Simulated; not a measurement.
**K on Rh(100): change of the work function**

Aim: the work function of Rh(100) at several coverages of K (hollow site), and the dipole that each adsorbate carries.

Program: an electronic-structure code. Level of theory: plane-wave DFT, PBE, built-in PAW, in the first sound run; inputs show where later runs differ. Results are calculated unless marked as measured.

## 1. The structure

The cell holds 4 atoms: 4 Rh. Its edges and angles: a = 2.687 Å, b = 2.687 Å, c = 23.700 Å, α = 90.0°, β = 90.0°, γ = 90.0°. Vacuum lies along c.

## 2. The clean slab

The bare slab comes first, as the zero from which every change is counted. The two lowest layers are held at bulk places and the upper ones relax. The dipole correction removes the false field that a one-sided slab makes across the periodic vacuum, so each face gets a flat vacuum level of its own.

input.yaml reads:

```yaml
crystal:
  lattice:
    - [2.6870057685, 0.0, 0.0]
    - [0.0, 2.6870057685, 0.0]
    - [0.0, 0.0, 23.7]
  atoms:
    - { symbol: Rh, position: [0.5, 0.5, 0.3797468354] }
    - { symbol: Rh, position: [0.0, 0.0, 0.4599156118] }
    - { symbol: Rh, position: [0.5, 0.5, 0.5400843882] }
    - { symbol: Rh, position: [0.0, 0.0, 0.6202531646] }
kpoints:
  mp_grid: { grid: [11, 11, 1] }
hamiltonian:
  xc: pbe
scf:
  occupations: { method: fermi_dirac, width: 0.1 }
  convergence: { dr2_threshold: 1.0e-08 }
efield:
  axis: 3
  dipole_correction: true
  ramp_position: 0.97
  ramp_width: 0.06
relax:
  f_tol: 0.02
  max_steps: 60
  constraints: [{ sites: [0, 1] }]
output:
  write_potential: true
  write_density: true
  volumetric_format: npy
```

Command:

```sh
dft run input.yaml --threads 4 --pin off --max-ram 12288MiB --backend cpu --events-out ev --progress --plain --runs-dir out
```

Numbers of over 12 decimals in the logs are rounded to 6 here.

What it wrote:

```text
Engine: dft, aarch64-unknown-linux-gnu
Pseudopotentials: kind: paw
Pseudopotential: Rh, paw, valence charge 17, recommended cutoff 420 eV (normal), Rh.paw
Functional definition: PBE
  parameter kappa = 0.804
  parameter beta = 0.066725
  exchange = pbe_x(kappa = kappa, mu = beta*pi^2/3)
  correlation = pbe_c(beta = beta)
Crystal: 4 atoms, lattice volume = 171.114 Å³
Basis set: ecut = 420 eV, 3379 PW (Γ), exchange–correlation on 36×36×320 points (8 copies of the dense FFT grid, shifted against one another)
Bands: 41, of which v1, the nominal top of the filled ones, is band 34 counted from 1 (33 counted from 0)
Symmetry: 8 space group operations
k-points: 21 of 121
Non-local potential: Rh, projectors of the file, l = 0: 3, l = 1: 2, l = 2: 2, l = 3: 1
PAW form: soft (Blöchl's): semilocal exchange-correlation on the pseudo side does not see the compensation charge
PAW one-centre angular grid: Rh, 590 points (default); XC on 64 Gauss nodes
Initial density: superposition of atomic densities (neutral atoms: chi_scale 0, normalization atom), corrected by the library's trained network
Initial wavefunctions: pseudopotential atomic-orbital guess
Functional: x = pbe(κ = 0.804, μ = 0.219515), c = pbe(β = 0.066725)
SCF iter   1: F=—  HF=-25609.461178 eV  |F-HF|=—  |Δ(HF+E_count)|=         —  Δρ=5.36e-3  dr2=1.89e-1  ethr=1.77e-3  p=0.000 e·Å  D=3.74e-14 V/Å  ΔV_dip=-0.00 eV  dr2_dipole=5.35e-7  V_vac-E_F(+/−)=4.75/4.75 eV  ⟨swp⟩=8.4  Hψ=4094  notcnv=0
efield: sawtooth ramp at fractional position 0.9700 (set: `efield.ramp_position`, or a place that a band, a saddle search or an elastic batch's reference lends), width 0.0600; the density the first Hamiltonian is built on has a dipole p = 0.000 e·Å; the dipole correction subtracts the counter field D = 3.74e-14 V/Å, which shifts the + side's vacuum level by -0.00 eV against the − side's; the planar-averaged density in the ramp window peaks in size at 4.1e-6 e/Å³
preconditioner: auto → LDOS  [metal: Δε(μ)=0.017 eV  Ē_g=5.319 eV  σ=0.100 eV  W_gap=0.04  n_scr=20 (ndim 8)  ℏωp=17.0 eV  f_vac=0.612  D(μ)=7.33/eV (n_scr^D=64)  β→1.0]
SCF iter   2: F=—  HF=-25609.456799 eV  |F-HF|=—  |Δ(HF+E_count)|=   4.38e-3  Δρ=4.02e-3  dr2=2.59e-2  ethr=2.77e-4  p=-0.000 e·Å  D=-7.10e-6 V/Å  ΔV_dip=0.00 eV  dr2_dipole=1.09e-5  V_vac-E_F(+/−)=5.08/5.08 eV  ⟨swp⟩=2.5  Hψ=1346  notcnv=0  defer=3
SCF iter   3: F=—  HF=-25609.454055 eV  |F-HF|=—  |Δ(HF+E_count)|=   2.74e-3  Δρ=1.22e-3  dr2=6.46e-3  ethr=3.81e-5  p=0.000 e·Å  D=5.46e-5 V/Å  ΔV_dip=-0.00 eV  dr2_dipole=4.89e-6  V_vac-E_F(+/−)=5.02/5.02 eV  ⟨swp⟩=2.2  Hψ=1457  notcnv=0  defer=3
SCF iter   4: F=—  HF=-25609.453579 eV  |F-HF|=—  |Δ(HF+E_count)|=   4.76e-4  Δρ=6.30e-4  dr2=8.42e-4  ethr=9.50e-6  p=0.000 e·Å  D=3.39e-5 V/Å  ΔV_dip=-0.00 eV  dr2_dipole=1.02e-7  V_vac-E_F(+/−)=5.04/5.04 eV  ⟨swp⟩=2.1  Hψ=1202  notcnv=0  defer=3
SCF iter   5: F=—  HF=-25609.453496 eV  |F-HF|=—  |Δ(HF+E_count)|=   8.27e-5  Δρ=1.44e-4  dr2=9.58e-5  ethr=1.24e-6  p=0.000 e·Å  D=8.08e-6 V/Å  ΔV_dip=-0.00 eV  dr2_dipole=2.70e-8  V_vac-E_F(+/−)=5.06/5.06 eV  ⟨swp⟩=1.9  Hψ=1072  notcnv=0  defer=3
SCF iter   6: F=—  HF=-25609.453323 eV  |F-HF|=—  |Δ(HF+E_count)|=   1.74e-4  Δρ=2.57e-5  dr2=1.74e-6  ethr=1.41e-7  p=0.000 e·Å  D=7.76e-6 V/Å  ΔV_dip=-0.00 eV  dr2_dipole=1.74e-9  V_vac-E_F(+/−)=5.07/5.07 eV  ⟨swp⟩=2.5  Hψ=1418  notcnv=0  defer=3
SCF iter   7: F=—  HF=-25609.453332 eV  |F-HF|=—  |Δ(HF+E_count)|=   9.85e-6  Δρ=1.18e-5  dr2=3.95e-7  ethr=2.56e-9  p=0.000 e·Å  D=1.27e-6 V/Å  ΔV_dip=-0.00 eV  dr2_dipole=3.34e-10  V_vac-E_F(+/−)=5.07/5.07 eV  ⟨swp⟩=2.7  Hψ=1640  notcnv=0  defer=3
SCF iter   8: F=—  HF=-25609.453333 eV  |F-HF|=—  |Δ(HF+E_count)|=   4.34e-8  Δρ=7.32e-6  dr2=1.16e-7  ethr=5.81e-10  p=-0.000 e·Å  D=-7.40e-9 V/Å  ΔV_dip=0.00 eV  dr2_dipole=2.88e-10  V_vac-E_F(+/−)=5.07/5.07 eV  ⟨swp⟩=2.2  Hψ=1264  notcnv=0  defer=3
SCF iter   9: F=-25609.453333 eV  HF=-25609.453333 eV  |F-HF|=8.78e-8  |Δ(HF+E_count)|=   2.78e-7  Δρ=2.17e-6  dr2=5.73e-9  ethr=1.47e-11  p=-0.000 e·Å  D=-6.87e-8 V/Å  ΔV_dip=0.00 eV  dr2_dipole=2.22e-11  V_vac-E_F(+/−)=5.07/5.07 eV  ⟨swp⟩=8.9  Hψ=6760  notcnv=0
SCF 1 converged in 9 iterations: F = -25609.453333 eV  dr2 = 5.73e-9
  greatest PAW one-centre occupation: 1.000 electrons in one spin orbital (limit 2), on the Rh atom at site 1 (counted from 0), in its partial waves of l = 0
relax step   1: F+E_penalty+E_count = -25609.45333289 eV  Δ(F+E_penalty+E_count) = +0.000e0 eV  max|allowed force component| = 4.393e-1 eV/Å  Δτ_max = 0.0000 Å  (9 SCF iters, accepted)
Initial density: handed on by an earlier stage of this run
Initial wavefunctions: those handed on with the density
iter 1 solved again at ethr=7.22e-6 eV; its pass at ethr=3.10e-3 eV (dr2=4.91e-3 eV) is discarded
SCF iter   1: F=—  HF=-25609.462163 eV  |F-HF|=—  |Δ(HF+E_count)|=         —  Δρ=2.89e-3  dr2=4.86e-3  ethr=7.22e-6  p=-0.000 e·Å  D=-2.88e-8 V/Å  ΔV_dip=0.00 eV  dr2_dipole=1.77e-4  V_vac-E_F(+/−)=5.07/5.07 eV  ⟨swp⟩=3.0  Hψ=3017  notcnv=0  defer=3
efield: sawtooth ramp at fractional position 0.9700 (set: `efield.ramp_position`, or a place that a band, a saddle search or an elastic batch's reference lends), width 0.0600; the density the first Hamiltonian is built on has a dipole p = -0.000 e·Å; the dipole correction subtracts the counter field D = -2.88e-8 V/Å, which shifts the + side's vacuum level by +0.00 eV against the − side's; the planar-averaged density in the ramp window peaks in size at 3.8e-6 e/Å³
preconditioner: auto → LDOS  [metal: Δε(μ)=0.012 eV  Ē_g=5.344 eV  σ=0.100 eV  W_gap=0.03  n_scr=20 (ndim 8)  ℏωp=17.0 eV  f_vac=0.613  D(μ)=7.46/eV (n_scr^D=64)  β→1.0]
SCF iter   2: F=—  HF=-25609.461933 eV  |F-HF|=—  |Δ(HF+E_count)|=   2.30e-4  Δρ=1.04e-3  dr2=1.49e-3  ethr=7.15e-6  p=0.000 e·Å  D=4.44e-4 V/Å  ΔV_dip=-0.01 eV  dr2_dipole=2.01e-4  V_vac-E_F(+/−)=5.07/5.08 eV  ⟨swp⟩=2.1  Hψ=1483  notcnv=0  defer=3
SCF iter   3: F=—  HF=-25609.461608 eV  |F-HF|=—  |Δ(HF+E_count)|=   3.24e-4  Δρ=3.57e-4  dr2=2.40e-4  ethr=2.20e-6  p=-0.000 e·Å  D=-1.22e-4 V/Å  ΔV_dip=0.00 eV  dr2_dipole=2.70e-6  V_vac-E_F(+/−)=5.08/5.08 eV  ⟨swp⟩=2.4  Hψ=1608  notcnv=0  defer=3
SCF iter   4: F=—  HF=-25609.461566 eV  |F-HF|=—  |Δ(HF+E_count)|=   4.25e-5  Δρ=1.14e-4  dr2=2.92e-5  ethr=3.53e-7  p=-0.000 e·Å  D=-4.28e-5 V/Å  ΔV_dip=0.00 eV  dr2_dipole=9.93e-7  V_vac-E_F(+/−)=5.08/5.08 eV  ⟨swp⟩=3.1  Hψ=1609  notcnv=0  defer=3
SCF iter   5: F=—  HF=-25609.461365 eV  |F-HF|=—  |Δ(HF+E_count)|=   2.01e-4  Δρ=3.54e-5  dr2=5.10e-6  ethr=4.29e-8  p=-0.000 e·Å  D=-2.63e-5 V/Å  ΔV_dip=0.00 eV  dr2_dipole=9.47e-7  V_vac-E_F(+/−)=5.08/5.08 eV  ⟨swp⟩=2.0  Hψ=1243  notcnv=0  defer=3
SCF iter   6: F=—  HF=-25609.461368 eV  |F-HF|=—  |Δ(HF+E_count)|=   3.61e-6  Δρ=1.76e-5  dr2=9.88e-7  ethr=7.50e-9  p=-0.000 e·Å  D=-6.20e-5 V/Å  ΔV_dip=0.00 eV  dr2_dipole=7.79e-8  V_vac-E_F(+/−)=5.08/5.08 eV  ⟨swp⟩=1.9  Hψ=1093  notcnv=0  defer=3
SCF iter   7: F=—  HF=-25609.461369 eV  |F-HF|=—  |Δ(HF+E_count)|=   3.59e-7  Δρ=4.71e-6  dr2=3.78e-8  ethr=1.45e-9  p=-0.000 e·Å  D=-5.99e-5 V/Å  ΔV_dip=0.00 eV  dr2_dipole=6.67e-9  V_vac-E_F(+/−)=5.08/5.08 eV  ⟨swp⟩=2.0  Hψ=1236  notcnv=0  defer=3
SCF iter   8: F=-25609.461369 eV  HF=-25609.461369 eV  |F-HF|=8.10e-9  |Δ(HF+E_count)|=   8.57e-8  Δρ=1.31e-6  dr2=3.69e-9  ethr=1.47e-11  p=-0.000 e·Å  D=-6.02e-5 V/Å  ΔV_dip=0.00 eV  dr2_dipole=1.18e-9  V_vac-E_F(+/−)=5.08/5.08 eV  ⟨swp⟩=10.3  Hψ=6547  notcnv=0
SCF 2 converged in 8 iterations: F = -25609.461369 eV  dr2 = 3.69e-9
  greatest PAW one-centre occupation: 1.000 electrons in one spin orbital (limit 2), on the Rh atom at site 2 (counted from 0), in its partial waves of l = 0
relax step   2: F+E_penalty+E_count = -25609.46136891 eV  Δ(F+E_penalty+E_count) = -8.036e-3 eV  max|allowed force component| = 5.857e-2 eV/Å  Δτ_max = 0.0433 Å  (8 SCF iters, accepted)
SCF iter   1: F=—  HF=-25609.461735 eV  |F-HF|=—  |Δ(HF+E_count)|=         —  Δρ=4.46e-4  dr2=4.40e-4  ethr=1.60e-6  p=-0.000 e·Å  D=-6.02e-5 V/Å  ΔV_dip=0.00 eV  dr2_dipole=1.00e-4  V_vac-E_F(+/−)=5.08/5.08 eV  ⟨swp⟩=3.0  Hψ=1925  notcnv=0  defer=3
efield: sawtooth ramp at fractional position 0.9700 (set: `efield.ramp_position`, or a place that a band, a saddle search or an elastic batch's reference lends), width 0.0600; the density the first Hamiltonian is built on has a dipole p = -0.000 e·Å; the dipole correction subtracts the counter field D = -6.02e-5 V/Å, which shifts the + side's vacuum level by +0.00 eV against the − side's; the planar-averaged density in the ramp window peaks in size at 5.8e-6 e/Å³
preconditioner: auto → LDOS  [metal: Δε(μ)=0.010 eV  Ē_g=5.347 eV  σ=0.100 eV  W_gap=0.03  n_scr=20 (ndim 8)  ℏωp=17.0 eV  f_vac=0.613  D(μ)=7.47/eV (n_scr^D=64)  β→1.0]
SCF iter   2: F=—  HF=-25609.461727 eV  |F-HF|=—  |Δ(HF+E_count)|=   8.55e-6  Δρ=1.85e-4  dr2=7.46e-5  ethr=6.48e-7  p=-0.000 e·Å  D=-1.23e-4 V/Å  ΔV_dip=0.00 eV  dr2_dipole=1.68e-5  V_vac-E_F(+/−)=5.08/5.08 eV  ⟨swp⟩=2.4  Hψ=1557  notcnv=0  defer=3
SCF iter   3: F=—  HF=-25609.461522 eV  |F-HF|=—  |Δ(HF+E_count)|=   2.04e-4  Δρ=1.25e-4  dr2=3.07e-5  ethr=1.10e-7  p=0.000 e·Å  D=3.17e-5 V/Å  ΔV_dip=-0.00 eV  dr2_dipole=3.38e-6  V_vac-E_F(+/−)=5.08/5.08 eV  ⟨swp⟩=2.3  Hψ=1592  notcnv=0  defer=3
SCF iter   4: F=—  HF=-25609.461517 eV  |F-HF|=—  |Δ(HF+E_count)|=   5.28e-6  Δρ=1.79e-5  dr2=1.47e-6  ethr=4.52e-8  p=-0.000 e·Å  D=-3.97e-5 V/Å  ΔV_dip=0.00 eV  dr2_dipole=1.88e-7  V_vac-E_F(+/−)=5.08/5.08 eV  ⟨swp⟩=2.7  Hψ=1583  notcnv=0  defer=3
SCF iter   5: F=—  HF=-25609.461519 eV  |F-HF|=—  |Δ(HF+E_count)|=   2.32e-6  Δρ=7.86e-6  dr2=2.20e-7  ethr=2.16e-9  p=-0.000 e·Å  D=-4.05e-5 V/Å  ΔV_dip=0.00 eV  dr2_dipole=2.75e-8  V_vac-E_F(+/−)=5.08/5.08 eV  ⟨swp⟩=2.3  Hψ=1299  notcnv=0  defer=3
SCF iter   6: F=—  HF=-25609.461519 eV  |F-HF|=—  |Δ(HF+E_count)|=   2.11e-7  Δρ=2.81e-6  dr2=1.89e-8  ethr=3.24e-10  p=-0.000 e·Å  D=-3.81e-5 V/Å  ΔV_dip=0.00 eV  dr2_dipole=8.12e-10  V_vac-E_F(+/−)=5.08/5.08 eV  ⟨swp⟩=1.7  Hψ=949  notcnv=0  defer=3
SCF iter   7: F=-25609.461519 eV  HF=-25609.461519 eV  |F-HF|=1.98e-8  |Δ(HF+E_count)|=   3.44e-8  Δρ=7.12e-7  dr2=1.07e-9  ethr=1.47e-11  p=-0.000 e·Å  D=-4.01e-5 V/Å  ΔV_dip=0.00 eV  dr2_dipole=1.12e-10  V_vac-E_F(+/−)=5.08/5.08 eV  ⟨swp⟩=9.8  Hψ=6184  notcnv=0
SCF 3 converged in 7 iterations: F = -25609.461519 eV  dr2 = 1.07e-9
relax step   3: F+E_penalty+E_count = -25609.46151941 eV  Δ(F+E_penalty+E_count) = -1.505e-4 eV  max|allowed force component| = 2.385e-3 eV/Å  Δτ_max = 0.0061 Å  (7 SCF iters, accepted)
NSCF: frozen V_eff on 21 k-points
the band table was solved once a step of the walk had ended and its energy, with any forces and stress, was formed, with the checks that follow a solve (4339 applications of the Hamiltonian). They found nothing against the state; the energy, forces and stress were not computed again (output.eigenvalues in the input reference)
WARN: The input density's exchange-correlation potential varies sharply where the density is thin. Do not read a vacuum level from v_tot or v_xc, or from such a field of the output density. On a cell that repeats whose density bears no net charge and no dipole along the vacuum's axis use v_es (v_loc + v_h of the components); under efield.dipole_correction with no amplitude use v_es + v_field, which holds any external [...]
SCF converged after 7 iterations
Free energy (F): -25609.461519 eV
Harris-Foulkes:  -25609.461519 eV  (|F-HF|=1.98e-8)
Internal energy: -25609.218558 eV  (E = F + TS)
E sigma→0 (E₀):  -25609.340039 eV
Entropy (-TS):   -0.242961 eV (-60.740 meV/atom)
Fermi energy:    3.753340 eV
Dipole field:    D = -0.000056 V/Å  (p = -0.000053 e·Å, saw-weighted, corrected)
Work function:   Φ+ = 5.0815 eV   Φ− = 5.0802 eV
Levels:          The Fermi level and band energies are counted from a zero that moves with the ramp; work functions are not
--- Per-component energies (eV) ---
  E_band       = -1583.092131
  E_kinetic    = 2289.335409
  E_local      = -113677.750729  (includes V_loc(G=0)·N_el)
  E_nonlocal   = 1422.982828
  E_hartree    = 55289.131186
  E_xc         = -883.759154
  E_vxc        = -1108.912305  (∫ρ·V_xc dr)
  E_paw        = -14349.314853  (= ΣΔE_a)
  E_vpaw       = -1087.017077  (= ΣTr[D̂ρ^β])
  E_aug_tail   = 0.003422  (compensation charges beyond the density's cutoff)
  E_efield     = 0.000000  (sawtooth field / dipole correction)
  E_vefield    = 0.000035  (∫n·V_field dr)
  E_ewald      = 44300.153333
  E_smearing   = -0.242961  (= −TS)
  E_closure    = 0.000000  (closes the sum)
  Σ components = -25609.461519   (vs F -25609.461519, Δ=0.00e0)
--- Forces (eV/Å), atoms counted from 1 ---
  atom   1  Rh     0.00000000     0.00000000     0.26151422
  atom   2  Rh     0.00000000     0.00000000    -0.26387949
  atom   3  Rh     0.00000000     0.00000000    -0.00004692
  atom   4  Rh    -0.00000000     0.00000000     0.00238476
  max |Σ_I F_I| component: 2.74e-5 eV/Å
--- Band table (eV; the first three rows and the last of 21) ---
  k-point 0: bands = [... 30 lower, 2.6734, 3.0200, 3.5388, 3.6270, 3.6270, 4.2154, 4.3945, 4.5109, ... 3 higher]
  k-point 1: bands = [... 30 lower, 2.9924, 3.0524, 3.1327, 3.1341, 3.8928, 3.9016, 4.0223, 4.2761, ... 3 higher]
  k-point 2: bands = [... 30 lower, 2.6348, 2.8037, 2.8736, 2.8891, 3.7546, 3.7865, 4.0882, 4.2613, ... 3 higher]
  k-point 20: bands = [... 30 lower, 3.9801, 4.0259, 4.4934, 4.6185, 5.0385, 5.1238, 7.8759, 8.8148, ... 3 higher]
--- Relaxed structure (3 steps of the walk, 3 accepted, 0 SCFs on fresh bases) ---
  F+E_penalty+E_count = -25609.46151941 eV   max|allowed force component| = 2.385e-3 eV/Å
  atoms:
    - { symbol: Rh, position: [0.500000, 0.500000, 0.3797468354] }
    - { symbol: Rh, position: [0.0, 0.0, 0.4599156118] }
    - { symbol: Rh, position: [0.500000, 0.500000, 0.541654] }
    - { symbol: Rh, position: [0, 0.0, 0.620251] }
```

Wall time 12 s (4 threads of Arm Neoverse V1, shared host); peak memory 0.48 GiB; 48 s of CPU time.

The steps of the relaxation:

```tsv
step	energy less that of the first step (eV)	largest force component (eV/Å)
1	0.0000	0.4393
2	-0.0080	0.0586
3	-0.0082	0.0024
```

Forces are held to the 8 operations that the run works with; a distortion that breaks them can't arise in this run.

The atoms that moved most (Å):

```tsv
atom	dx	dy	dz	length
Rh3	0.000	0.000	0.037	0.037
```

The relaxed structure:

```xyz
4
Lattice="2.6870 0.0000 0.0000 0.0000 2.6870 0.0000 0.0000 0.0000 23.7000" Properties=species:S:1:pos:R:3
Rh    1.3435    1.3435    9.0000
Rh    0.0000    0.0000   10.9000
Rh    1.3435    1.3435   12.8372
Rh    0.0000    0.0000   14.6999
```

This step gave:

- energy at zero smearing: -25609.3400 eV
- work function, upper face: 5.082 eV
- dipole along the normal: -5.25e-5 e·Å

Running mean over 1.9 Å of the planar mean; the ramp of the sawtooth is left out. Electron's electrostatic potential energy less the Fermi level against z:

```tsv
z (Å)	electron's electrostatic potential energy less the Fermi level (eV)
3.0	5.08
3.5	5.08
4.0	5.08
4.5	5.08
5.0	5.08
5.5	5.07
6.0	5.03
6.5	4.90
7.0	4.39
7.5	2.21
8.0	-3.58
8.5	-9.80
9.0	-12.4
9.5	-12.8
10.0	-13.0
10.5	-13.1
11.0	-13.1
11.5	-12.8
12.0	-12.7
12.5	-13.0
13.0	-13.3
13.5	-13.5
14.0	-13.4
14.5	-12.9
15.0	-11.4
15.5	-6.35
16.0	0.297
16.5	3.88
17.0	4.77
17.5	5.00
18.0	5.06
18.5	5.07
19.0	5.08
19.5	5.08
20.0	5.08
20.5	5.08
```

The relaxation took 3 steps and lowered the energy by 0.0082 eV; the largest force on the free atoms ends at 0.0024 eV/Å.

The work function of the upper face is 5.08 eV.

(Part 1 of 5 ends here.)

[Logs are printed without paths, hosts, clocks, repeated set-up lines and the standing remarks that a program may print on its own settings, such as how far it seeks lower states.]

[Hosts, paths, dates, database ids (printed as entryN), source tags and the programs' standing remarks are cut or masked in the printed files.]

[Maps of the electrostatic potential energy from the program leave out the sawtooth potential of an applied field or a dipole correction, so their vacuum need not be flat; planar profiles and work functions include it.]
